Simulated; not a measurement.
Entries from a set of simulations; values are calculated unless marked as measured.

### How cost and error scale: generalised stacking fault on (111) (glide set) of a GaP-AlP solid solution (72 atoms) repeated

The cell holds 72 atoms: 18 Al, 36 P and 18 Ga. Its edges and angles: a = 6.683 Å, b = 11.576 Å, c = 19.176 Å, α = 90.0°, β = 85.0°, γ = 90.0°. It derives from GaP and AlP. zinc-blende GaP (a = 5.4569 A), cell with z along [111], 1 x 3 x 2 periods; the third cell vector is tilted by 0.250 of 1/2[11-2] and lengthened by 0.2 A, so the cell holds one fault (glide set); displaced by a Gaussian of 0.01 A; 18 of 36 Ga sites given to Al at random (lattice constant by Vegard's rule between GaP and AlP). The structure's axis is c.

- method: Kohn-Sham DFT, PBE, PAW (set soft_2), plane waves (and 1 further level or step)
- program: unnamed code
- settings of one run: cutoff 420 eV, 5×3×2 k-mesh, Gaussian occupations, smearing width 0.025 eV, threads 4, outputs asked (dos, eigenvalues, forces, populations, stress), repeats 1×1×1, PAW set soft 2
- cost: 5 runs, 17 min in all on 4 threads of Arm Neoverse V1, shared host (the runs of this entry)
- notes: The program’s warnings: slots ram shed. In some support-function runs the search for missed states was left out or partial. Between filled and empty levels lie 0.625 eV (on the run’s k-points); a semilocal functional tends to put such gaps too low. The geometry was built by rule, was displaced at random and isn’t relaxed at this level: its force components are 0.38 eV/Å r.m.s. The host structure and its lattice constant were typed by rule, without a check against the phase diagram.
- free energy per atom: -1458.4327 eV/atom
- density: 3.209 g/cm³
- pressure: 2.425 GPa
- r.m.s. force component: 0.378 eV/Å
- spacing of highest filled and lowest empty level: 0.6249 eV
- wall time of the 5 DFT runs: 17 min

Repeating the cell at Γ samples more k-points: in plane waves the energy difference from the dense mesh goes from 34.4 meV/atom at 72 atoms to 37.7 at 144, and the force difference from 115 to 19 meV/Å. At equal size the support functions lie 0.86 meV/atom below plane waves, likely because their grid holds more waves than 420 eV; no run tests this.

[Hosts, paths, dates, database ids (printed as entryN), source tags and the programs' standing remarks are cut or masked in the printed files.]
